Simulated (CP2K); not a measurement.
## Near-edge X-ray absorption of trifluoroacetic acid by TDDFT

Wanted: line positions and strengths at the C K edge of trifluoroacetic acid.

Method: linear-response TDDFT with core-valence separation, all-electron GAPW, in CP2K 2026.2.

## Step 1: Set-up

Bond lengths: O1–C2 1.359 Å, C2–O3 1.225 Å, C2–C4 1.532 Å, C4–F5 1.363 Å, C4–F6 1.362 Å, C4–F7 1.363 Å, O1–H8 0.981 Å. Angles: O1–C2–O3 118.6°, O1–C2–C4 114.1°, O3–C2–C4 127.3°, C2–O1–H8 104.5°, C2–C4–F5 112.3°, C2–C4–F6 112.9°, C2–C4–F7 112.3°, F5–C4–F6 106.3°, F5–C4–F7 106.3°, F6–C4–F7 106.3°.

## Step 2: Relaxing the start structure

The start structure is a rough guess, built from the bonding pattern.

Contents of run.inp:

```
&GLOBAL
  PROJECT mol
  RUN_TYPE GEO_OPT
  PRINT_LEVEL LOW
  PREFERRED_DIAG_LIBRARY SCALAPACK
&END GLOBAL
&MOTION
  &GEO_OPT
    OPTIMIZER BFGS
    MAX_ITER 60
    MAX_FORCE 6.0E-4
    MAX_DR 6.0E-3
    RMS_DR 3.0E-3
  &END GEO_OPT
&END MOTION
&FORCE_EVAL
  &DFT
    BASIS_SET_FILE_NAME BASIS_MOLOPT_UZH
    POTENTIAL_FILE_NAME POTENTIAL_UZH
    CHARGE 0
    &MGRID
      CUTOFF 320
      REL_CUTOFF 40
    &END MGRID
    &SCF
      EPS_SCF 1.0E-6
      MAX_SCF 60
    &END SCF
    &XC
      &XC_FUNCTIONAL PBE
      &END XC_FUNCTIONAL
    &END XC
  &END DFT
  &SUBSYS
    &CELL
      ABC 11 11 11
      PERIODIC XYZ
    &END CELL
    &TOPOLOGY
      &CENTER_COORDINATES
      &END CENTER_COORDINATES
    &END TOPOLOGY
    &COORD
      O     1.297800   -0.829200    0.359700
      C     0.578500    0.253400   -0.037200
      O     1.177100    1.284000   -0.319900
      C    -0.934900    0.018000   -0.075200
      F    -1.434700   -0.333100    1.143800
      F    -1.633700    1.118300   -0.471300
      F    -1.281200   -0.983300   -0.933400
      H     2.231100   -0.528100    0.333400
    &END COORD
    &KIND O
      BASIS_SET TZV2P-MOLOPT-PBE-GTH-q6
      POTENTIAL GTH-PBE-q6
    &END KIND
    &KIND C
      BASIS_SET TZV2P-MOLOPT-PBE-GTH-q4
      POTENTIAL GTH-PBE-q4
    &END KIND
    &KIND F
      BASIS_SET TZV2P-MOLOPT-PBE-GTH-q7
      POTENTIAL GTH-PBE-q7
    &END KIND
    &KIND H
      BASIS_SET TZV2P-MOLOPT-PBE-GTH-q1
      POTENTIAL GTH-PBE-q1
    &END KIND
  &END SUBSYS
&END FORCE_EVAL
```

Run with:

```bash
$ OMP_NUM_THREADS=4 cp2k.psmp -i run.inp -o run.out
```

Numbers of over 12 decimals in the logs are rounded to 6 here.

The program printed:

```text
 [... set-up and first SCF ...]
    15 DIIS/Diag.  0.12E-05    0.5     0.00000087      -116.7543566925 -1.90E-11
  *** SCF run converged in    15 steps ***
  Electronic density on regular grids:        -42.0000008416       -0.0000008416
  Core density on regular grids:               41.9999999987       -0.0000000013
  Total charge density on r-space grids:       -0.0000008428
  Total charge density g-space grids:          -0.0000008428
  Overlap energy of the core charge distribution:               3.4268e-07
[...]
Total charge density on r-space grids:       -0.0000065359
  Total charge density g-space grids:          -0.0000065359
  Overlap energy of the core charge distribution:               4.72775e-07
  Self energy of the core charge distribution:               -304.212909
  Core Hamiltonian energy:                                     86.721533
  Hartree energy:                                             125.494677
  Exchange-correlation energy:                                -24.763219
  Total energy:                                              -116.759918
 ENERGY| Total FORCE_EVAL ( QS ) energy [hartree]           -116.759918
```

Run time: 4.1 min. Hardware: 4 threads of Arm Neoverse V1, shared host; peak memory 0.81 GiB; 8.5 min of CPU time.

The optimisation converged. Bond lengths (Å): O1–C2 1.355, C2–O3 1.211, C2–C4 1.555, C4–F5 1.364, C4–F6 1.347, C4–F7 1.362, O–H 0.981.

## Step 3: C K edge, PBEh(45%), aug-cc-pVDZ

One atom of each bonding pattern is excited: C2 (bonded to C and 2 O) and C4 (bonded to C and 3 F).

Contents of run.inp:

```
&GLOBAL
  PROJECT mol
  RUN_TYPE ENERGY
  PRINT_LEVEL LOW
  PREFERRED_DIAG_LIBRARY SCALAPACK
&END GLOBAL
&FORCE_EVAL
  &DFT
    BASIS_SET_FILE_NAME EMSL_BASIS_SETS
    POTENTIAL_FILE_NAME POTENTIAL
    AUTO_BASIS RI_XAS MEDIUM
    CHARGE 0
    &MGRID
      CUTOFF 300
      REL_CUTOFF 50
      NGRIDS 5
    &END MGRID
    &QS
      METHOD GAPW
    &END QS
    &POISSON
      PERIODIC NONE
      PSOLVER WAVELET
    &END POISSON
    &SCF
      SCF_GUESS ATOMIC
      EPS_SCF 1.0E-07
      MAX_SCF 60
    &END SCF
    &XC
      &XC_FUNCTIONAL
        &HYB_GGA_XC_PBEH
          _BETA 0.45
        &END HYB_GGA_XC_PBEH
      &END XC_FUNCTIONAL
      &HF
        FRACTION 0.45
        &MEMORY
          MAX_MEMORY 6000
        &END MEMORY
      &END HF
    &END XC
    &XAS_TDP
      &DONOR_STATES
        DEFINE_EXCITED BY_INDEX
        ATOM_LIST 2 4
        STATE_TYPES 1s 1s
        N_SEARCH 7
        LOCALIZE
      &END DONOR_STATES
      TAMM_DANCOFF T
      N_EXCITED 30
      GRID C 150 200
      &KERNEL
        RI_REGION 3
        &XC_FUNCTIONAL
          &HYB_GGA_XC_PBEH
            _BETA 0.45
          &END HYB_GGA_XC_PBEH
        &END XC_FUNCTIONAL
        &EXACT_EXCHANGE
          FRACTION 0.45
        &END EXACT_EXCHANGE
      &END KERNEL
    &END XAS_TDP
    &LOCALIZE
    &END LOCALIZE
  &END DFT
  &SUBSYS
    &CELL
      ABC 12 12 12
      PERIODIC NONE
    &END CELL
    &TOPOLOGY
      &CENTER_COORDINATES
      &END CENTER_COORDINATES
    &END TOPOLOGY
    &COORD
      O     1.224069   -0.836873    0.376053
      C     0.600756    0.288992   -0.048595
      O     1.120680    1.340866   -0.350105
      C    -0.931427    0.027555   -0.084881
      F    -1.377486   -0.327131    1.154006
      F    -1.591254    1.132025   -0.482407
      F    -1.231235   -0.982890   -0.947636
      H     2.185897   -0.642543    0.383564
    &END COORD
    &KIND O
      BASIS_SET aug-cc-pVDZ
      POTENTIAL ALL
    &END KIND
    &KIND C
      BASIS_SET aug-cc-pVDZ
      POTENTIAL ALL
    &END KIND
    &KIND F
      BASIS_SET aug-cc-pVDZ
      POTENTIAL ALL
    &END KIND
    &KIND H
      BASIS_SET aug-cc-pVDZ
      POTENTIAL ALL
    &END KIND
  &END SUBSYS
&END FORCE_EVAL
```

The program printed:

```text
[banner, memory and clock lines left out]
 [... set-up lines ...]
 [... banner ...]
 TOTAL NUMBERS AND MAXIMUM NUMBERS
  Total number of            - Atomic kinds:                                   4
                             - Atoms:                                          8
                             - Shell sets:                                    61
                             - Shells:                                        68
                             - Primitive Cartesian functions:                126
                             - Cartesian basis functions:                    184
                             - Spherical basis functions:                    170
  Maximum angular momentum of the orbital basis functions:                     2
 SCF PARAMETERS         Density guess:                                    ATOMIC
                        max_scf:                                              60
                        max_scf_history:                                       0
                        max_diis:                                              4
                        eps_scf:                                        1.00E-07
                        eps_scf_history:                                0.00E+00
                        eps_diis:                                       1.00E-01
                        eps_eigval:                                     1.00E-05
                        level_shift [a.u.]:                             0.000000
                        Mixing method:                           DIRECT_P_MIXING
                        No outer SCF
 Extrapolation method: initial_guess
 Number of electrons:                                                         56
 Number of occupied orbitals:                                                 28
 Number of molecular orbitals:                                                28
 Number of orbital functions:                                                170
 Number of independent orbital functions:                                    170
 SCF WAVEFUNCTION OPTIMIZATION
  Step     Update method      Time    Convergence         Total energy    Change
     1 P_Mix/Diag. 0.40E+00    9.7     0.44274201      -527.6524359491 -5.28E+02
     2 P_Mix/Diag. 0.40E+00    1.9     0.25754617      -526.9707853291  6.82E-01
     3 P_Mix/Diag. 0.40E+00    2.1     0.16135406      -526.6621019958  3.09E-01
     4 P_Mix/Diag. 0.40E+00    2.0     0.10790483      -526.5156608242  1.46E-01
     5 P_Mix/Diag. 0.40E+00    2.2     0.07424496      -526.4422703239  7.34E-02
     6 DIIS/Diag.  0.51E-02    2.1     0.06239154      -526.4036464717  3.86E-02
     7 DIIS/Diag.  0.15E-02    1.8     0.00201177      -526.3539084384  4.97E-02
     8 DIIS/Diag.  0.80E-03    1.8     0.00042904      -526.3539162357 -7.80E-06
     9 DIIS/Diag.  0.13E-02    1.8     0.00142736      -526.3539157682  4.67E-07
    10 DIIS/Diag.  0.31E-03    1.8     0.00019494      -526.3539182234 -2.46E-06
    11 DIIS/Diag.  0.49E-04    2.2     0.00004509      -526.3539182982 -7.48E-08
    12 DIIS/Diag.  0.39E-04    2.0     0.00000900      -526.3539183000 -1.82E-09
    13 DIIS/Diag.  0.49E-05    1.9     0.00000409      -526.3539183012 -1.23E-09
    14 DIIS/Diag.  0.44E-05    1.9     0.00000181      -526.3539183013 -3.22E-11
    15 DIIS/Diag.  0.16E-05    1.9     0.00000059      -526.3539183013 -7.28E-12
    16 DIIS/Diag.  0.92E-06    1.8     0.00000040      -526.3539183013 -4.55E-13
    17 DIIS/Diag.  0.26E-06    1.7     0.00000010      -526.3539183013 -7.96E-13
  *** SCF run converged in    17 steps ***
  Electronic density on regular grids:        -39.3887541821       16.6112458179
  Core density on regular grids:               56.0000000000        0.0000000000
  Hard and soft densities (Lebedev):         -198.3203502755     -181.7091077014
  Total Rho_soft + Rho1_hard - Rho1_soft      -55.9999967562
  Total charge density (r-space):               0.0000032438
  Total Rho_soft + Rho0_soft (g-space):         0.0000029129
  Overlap energy of the core charge distribution:               1.95364e-06
  Self energy of the core charge distribution:               -519.146377
  Core Hamiltonian energy:                                    -41.667342
  Hartree energy:                                             126.113398
  Exchange-correlation energy:                                -12.668771
  Hartree-Fock Exchange energy:                               -25.766857
  GAPW| Exc from hard and soft atomic rho1:                   -20.759681
  GAPW| local Eh = 1 center integrals:                        -32.458291
  Total energy:                                              -526.353918
  !===========================================================================!
  !                              XAS TDP                                      !
  !    Starting TDDFPT driven X-rays absorption spectroscopy calculations     !
  !===========================================================================!
  # Create and initialize the XAS_TDP environment
 LOCALIZE| The spread relative to a set of orbitals is computed
 LOCALIZE| Orbitals to be localized: Those with index between          1 and        7
 LOCALIZE| Spread defined by the Berry phase operator
 LOCALIZE| Optimal unitary transformation generated by Jacobi algorithm
  XAS_TDP| Reference calculation: Restricted Closed-Shell Kohn-Sham
  XAS_TDP| Tamm-Dancoff Approximation (TDA): On
  XAS_TDP| Transition Dipole Representation: VELOCITY
  XAS_TDP| EPS_PGF_XAS: 1.0E-05 (= EPS_PGF_ORB)
  XAS_TDP| EPS_FILTER: 1.0E-10
  XAS_TDP| Radial Grid(s) Info: Kind,  na,  nr
                                   C, 150, 200
  XAS_TDP| RI Region's Radius:  3.00 Ang
  XAS_TDP| XC Kernel Functional(s) used for the kernel:
 [... set-up lines ...]
  XAS_TDP| Exact Exchange Kernel: Yes
  EXACT_EXCHANGE| Scale: 0.450
  EXACT_EXCHANGE| Potential : Coulomb
  EXACT_EXCHANGE| EPS_SCREENING: 1.0E-08
  XAS_TDP| Overlap matrix occupation:  1.00
  # Localizing core orbitals for better identification
    Spread Functional     sum_in -w_i ln(|z_in|^2)    sum_in w_i(1-|z_in|^2)
                          sum_in w_i(1-|z_in|^2)/n
    Initial Spread (Berry) :                 0.5125933996        0.5120565611
                                             0.0731509373
    Localization by iterative Jacobi rotation
    Localization  for spin   1 converged in      2 iterations
    Spread Functional     sum_in -w_i ln(|z_in|^2)    sum_in w_i(1-|z_in|^2)
                          sum_in w_i(1-|z_in|^2)/n
    Total Spread (Berry) :                   0.4289516175        0.4285643736
                                             0.0612234819
  # Diagonalize localized MOs wrt the KS matrix in the subspace of each excited
    atom for better donor state identification.
  # Assign the relevant subset of the    7  lowest energy MOs to excited atoms
                    Associated    Associated        Distance to   MO spread (Ang^2)
  Spin  MO index    atom index     atom kind    MO center (Ang)   -w_i ln(|z_ij|^2)
     1         6             4             C          1.436E-04           2.751E-02
     1         7             2             C          8.840E-05           2.754E-02
  # Integrating the xc kernel on the atomic grids ...
      Excited atom, natoms in RI_REGION:
                 2                    8
                 4                    7
  # Computing the RI 3-center Coulomb integrals ...
  # Computing the RI 3-center Exchange integrals for batch    1(/   1) of 2 atoms of kind: C
  # Start of calculations for donor state of type 1s for atom   2 of kind C
    The following localized MO(s) have been associated with the donor state(s)
    based on the overlap with the components of a minimal STO basis:
                                             Spin   MO index     overlap(sum)
                                                1          7          1.00031
    The next best overlap for spin 1 is 0.00000 for MO with index    1
    Mulliken population analysis retricted to the associated MO(s) yields:
                                                  Spin  MO index     charge
                                                     1         7      1.001
    Calculations done:
    First singlet XAS excitation energy (eV):                283.473653
  # Start of calculations for donor state of type 1s for atom   4 of kind C
    The following localized MO(s) have been associated with the donor state(s)
    based on the overlap with the components of a minimal STO basis:
                                             Spin   MO index     overlap(sum)
                                                1          6          0.99764
    The next best overlap for spin 1 is 0.00000 for MO with index    1
    Mulliken population analysis retricted to the associated MO(s) yields:
                                                  Spin  MO index     charge
                                                     1         6      0.998
    Calculations done:
    First singlet XAS excitation energy (eV):                288.800154
  !===========================================================================!
  !     End of TDDFPT driven X-rays absorption spectroscopy calculations      !
  !===========================================================================!
 ENERGY| Total FORCE_EVAL ( QS ) energy [hartree]           -526.353918
```

It took 52 s on 4 threads; peak memory 1.8 GiB.

170 basis functions. The leading line of an atom is its first one with 35 % of the strongest within 2.5 eV of its lowest line over the strength cut. The first lines with a strength over 0.0015, states within 0.01 eV together:

| atom | energy (eV) | states | strength, one atom |
| --- | --- | --- | --- |
| C2 (bonded to C and 2 O) | 283.47 | 1 | 0.0730 |
|  | 288.78 | 1 | 0.0033 |
|  | 290.11 | 1 | 0.0040 |
|  | 290.59 | 1 | 0.0211 |
|  | 290.77 | 1 | 0.0040 |
|  | 290.88 | 1 | 0.0106 |
|  | 291.53 | 1 | 0.0043 |
| C4 (bonded to C and 3 F) | 288.80 | 1 | 0.0365 |
|  | 290.45 | 1 | 0.0851 |
|  | 291.60 | 1 | 0.0505 |
|  | 292.56 | 1 | 0.0636 |
|  | 292.64 | 1 | 0.0083 |
|  | 293.45 | 1 | 0.0280 |
|  | 293.82 | 1 | 0.0025 |

On this uncorrected scale the thresholds (GW2X ionisation energy less its shift, from the run below) lie at C2 291.4 and C4 294.0 eV; lines above them are discretised continuum.

Broadened with Gaussians of full width 0.5 eV, alike atoms added (oscillator strength per eV; rows of zeros left out):

| E (eV) | sum | C2 | C4 |
| --- | --- | --- | --- |
| 283.00 | 0.012 | 0.012 | 0.000 |
| 283.25 | 0.079 | 0.079 | 0.000 |
| 283.50 | 0.135 | 0.135 | 0.000 |
| 283.75 | 0.059 | 0.059 | 0.000 |
| 284.00 | 0.007 | 0.007 | 0.000 |
| 288.25 | 0.003 | 0.000 | 0.002 |
| 288.50 | 0.028 | 0.003 | 0.025 |
| 288.75 | 0.072 | 0.006 | 0.066 |
| 289.00 | 0.048 | 0.004 | 0.044 |
| 289.25 | 0.008 | 0.001 | 0.007 |
| 289.75 | 0.003 | 0.002 | 0.001 |
| 290.00 | 0.025 | 0.007 | 0.018 |
| 290.25 | 0.121 | 0.018 | 0.103 |
| 290.50 | 0.199 | 0.045 | 0.154 |
| 290.75 | 0.113 | 0.054 | 0.059 |
| 291.00 | 0.035 | 0.028 | 0.008 |
| 291.25 | 0.035 | 0.010 | 0.026 |
| 291.50 | 0.107 | 0.022 | 0.085 |
| 291.75 | 0.128 | 0.055 | 0.073 |
| 292.00 | 0.073 | 0.054 | 0.020 |
| 292.25 | 0.068 | 0.023 | 0.045 |
| 292.50 | 0.154 | 0.027 | 0.127 |
| 292.75 | 0.147 | 0.054 | 0.094 |
| 293.00 | 0.068 | 0.044 | 0.023 |
| 293.25 | 0.051 | 0.017 | 0.034 |
| 293.50 | 0.060 | 0.006 | 0.054 |
| 293.75 | 0.037 | 0.005 | 0.032 |
| 294.00 | 0.030 | 0.014 | 0.016 |
| 294.25 | 0.020 | 0.013 | 0.007 |
| 294.50 | 0.011 | 0.004 | 0.008 |
| 294.75 | 0.009 | 0.003 | 0.006 |
| 295.00 | 0.008 | 0.003 | 0.005 |
| 295.25 | 0.014 | 0.005 | 0.009 |
| 295.50 | 0.017 | 0.010 | 0.007 |
| 295.75 | 0.017 | 0.015 | 0.002 |
| 296.00 | 0.021 | 0.019 | 0.001 |
| 296.25 | 0.020 | 0.018 | 0.001 |
| 296.50 | 0.008 | 0.007 | 0.001 |
| 296.75 | 0.004 | 0.003 | 0.001 |
| 297.00 | 0.005 | 0.004 | 0.001 |
| 297.25 | 0.011 | 0.010 | 0.001 |

## Step 4: GW2X correction, C K edge

Changed: GW2X switched on. The orbitals of the earlier run with this functional and basis are copied in, so most of the SCF is skipped.

Changes to run.inp since step 3:

```diff
@@ -25,3 +25,3 @@
     &SCF
-      SCF_GUESS ATOMIC
+      SCF_GUESS RESTART
       EPS_SCF 1.0E-07
@@ -64,2 +64,4 @@
       &END KERNEL
+      &GW2X
+      &END GW2X
     &END XAS_TDP
```

The program printed:

```text
 [... SCF ...]
 Total energy:                                              -526.353918
 [...]
  # Start of calculations for donor state of type 1s for atom   2 of kind C
    The following localized MO(s) have been associated with the donor state(s)
    based on the overlap with the components of a minimal STO basis:
                                             Spin   MO index     overlap(sum)
                                                1          7          1.00031
    The next best overlap for spin 1 is 0.00000 for MO with index    1
    Mulliken population analysis retricted to the associated MO(s) yields:
                                                  Spin  MO index     charge
                                                     1         7      1.001
    - GW2X correction for donor MO with spin  1 and MO index    7:
                             iteration                convergence (eV)
                                     1                       11.126839
                                     2                        1.046597
                                     3                        0.004780
      Final GW2X shift for this donor MO (eV):   6.913658
    Calculations done:
    First singlet XAS excitation energy (eV):                290.387311
    Ionization potentials for XPS (GW2X):                    298.273124
  # Start of calculations for donor state of type 1s for atom   4 of kind C
    The following localized MO(s) have been associated with the donor state(s)
    based on the overlap with the components of a minimal STO basis:
                                             Spin   MO index     overlap(sum)
                                                1          6          0.99764
    The next best overlap for spin 1 is 0.00000 for MO with index    1
    Mulliken population analysis retricted to the associated MO(s) yields:
                                                  Spin  MO index     charge
                                                     1         6      0.998
    - GW2X correction for donor MO with spin  1 and MO index    6:
                             iteration                convergence (eV)
                                     1                       11.193413
                                     2                        0.898353
                                     3                        0.003180
      Final GW2X shift for this donor MO (eV):   6.962098
    Calculations done:
    First singlet XAS excitation energy (eV):                295.762251
    Ionization potentials for XPS (GW2X):                    300.987179
  !===========================================================================!
  !     End of TDDFPT driven X-rays absorption spectroscopy calculations      !
  !===========================================================================!
 ENERGY| Total FORCE_EVAL ( QS ) energy [hartree]           -524.418291
```

Run time: 20 s. Hardware: 4 threads; peak memory 1.9 GiB; 48 s of CPU time.

The closing ENERGY line (-524.418 Ha) differs from the SCF total energy (-526.354 Ha); it is printed after the GW2X step and isn't used here.

Against PBEh(45%) in aug-cc-pVDZ, the leading lines move by +6.92 eV (C2, to 290.39) and +6.96 eV (C4, to 295.76).

| atom | GW2X shift (eV) | core ionisation energy (eV) | leading line (eV) | term value (eV) |
| --- | --- | --- | --- | --- |
| C2 | 6.91 | 298.27 | 290.39 | 7.88 |
| C4 | 6.96 | 300.99 | 295.76 | 5.23 |

(Part 1 of 2 ends here.)

[Banner, clock and machine lines of the logs are left out without a mark of their own.]

[Logs are printed without paths, hosts, clocks, repeated set-up lines and the standing remarks that a program may print on its own settings, such as how far it seeks lower states.]

[Hosts, paths, dates, database ids (printed as entryN), source tags and the programs' standing remarks are cut or masked in the printed files.]
